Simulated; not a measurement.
Entries from a set of simulations; values are calculated unless marked as measured.

```cif
data_ysb
_symmetry_space_group_name_H-M 'P6_3/mmc'
_symmetry_Int_Tables_number 194
_cell_length_a 5.2153
_cell_length_b 5.2153
_cell_length_c 6.0423
_cell_angle_alpha 90.000
_cell_angle_beta 90.000
_cell_angle_gamma 120.000
_cell_volume 142.33
loop_
_atom_site_label
_atom_site_type_symbol
_atom_site_symmetry_multiplicity
_atom_site_Wyckoff_symbol
_atom_site_fract_x
_atom_site_fract_y
_atom_site_fract_z
_atom_site_occupancy
Y1 Y 2 c 0.33333 0.66667 0.25000 1
Sb1 Sb 2 d 0.66667 0.33333 0.25000 1
_calc_subject 'YSb (model cell, started as layered BN type): from the cell to its phonons'
_calc_method 'DFT PBEsol, scalar-relativistic, plane waves, norm-conserving pseudopotentials'
_calc_program 'unnamed code'
_calc_settings_of_one_run 'cutoff 1088.46 eV, 9×9×8 k-mesh, Methfessel-Paxton occupations, smearing width 0.2 eV'
_calc_cost '4 runs, 16 min in all on 4 threads of Arm Neoverse V1, shared host (the runs of this entry)'
_calc_notes 'The structure was built from a prototype and need not be the compound’s stable phase. With no gap, or one that is small against the smearing, the frequencies hang on the k mesh and the smearing, most of all near Kohn anomalies. Spin-orbit coupling is left out, which can matter for the heavy elements here. The starting cell was built on a prototype and not taken from a measurement, so the phase need not exist. These are harmonic frequencies at zero temperature: anharmonic shifts, linewidths and thermal expansion are left out.'
_calc_space_group_after_relaxation_within_0p01_a 'P6_3/mmc'
_calc_volume_per_atom '35.6 Å³'
_calc_electronic_character 'no gap on this mesh'
_calc_highest_optical_mode_at_the_zone_centre_no_lo_to_term '183 cm⁻¹'
_calc_lowest_optical_zone_centre_mode '68.4 cm⁻¹'
_calc_imaginary_modes_at_gamma_the_only_wavevector_solved 'none'
```

[Logs are printed without paths, hosts, clocks, repeated set-up lines and the standing remarks that a program may print on its own settings, such as how far it seeks lower states.]

[Hosts, paths, dates, database ids (printed as entryN), source tags and the programs' standing remarks are cut or masked in the printed files.]
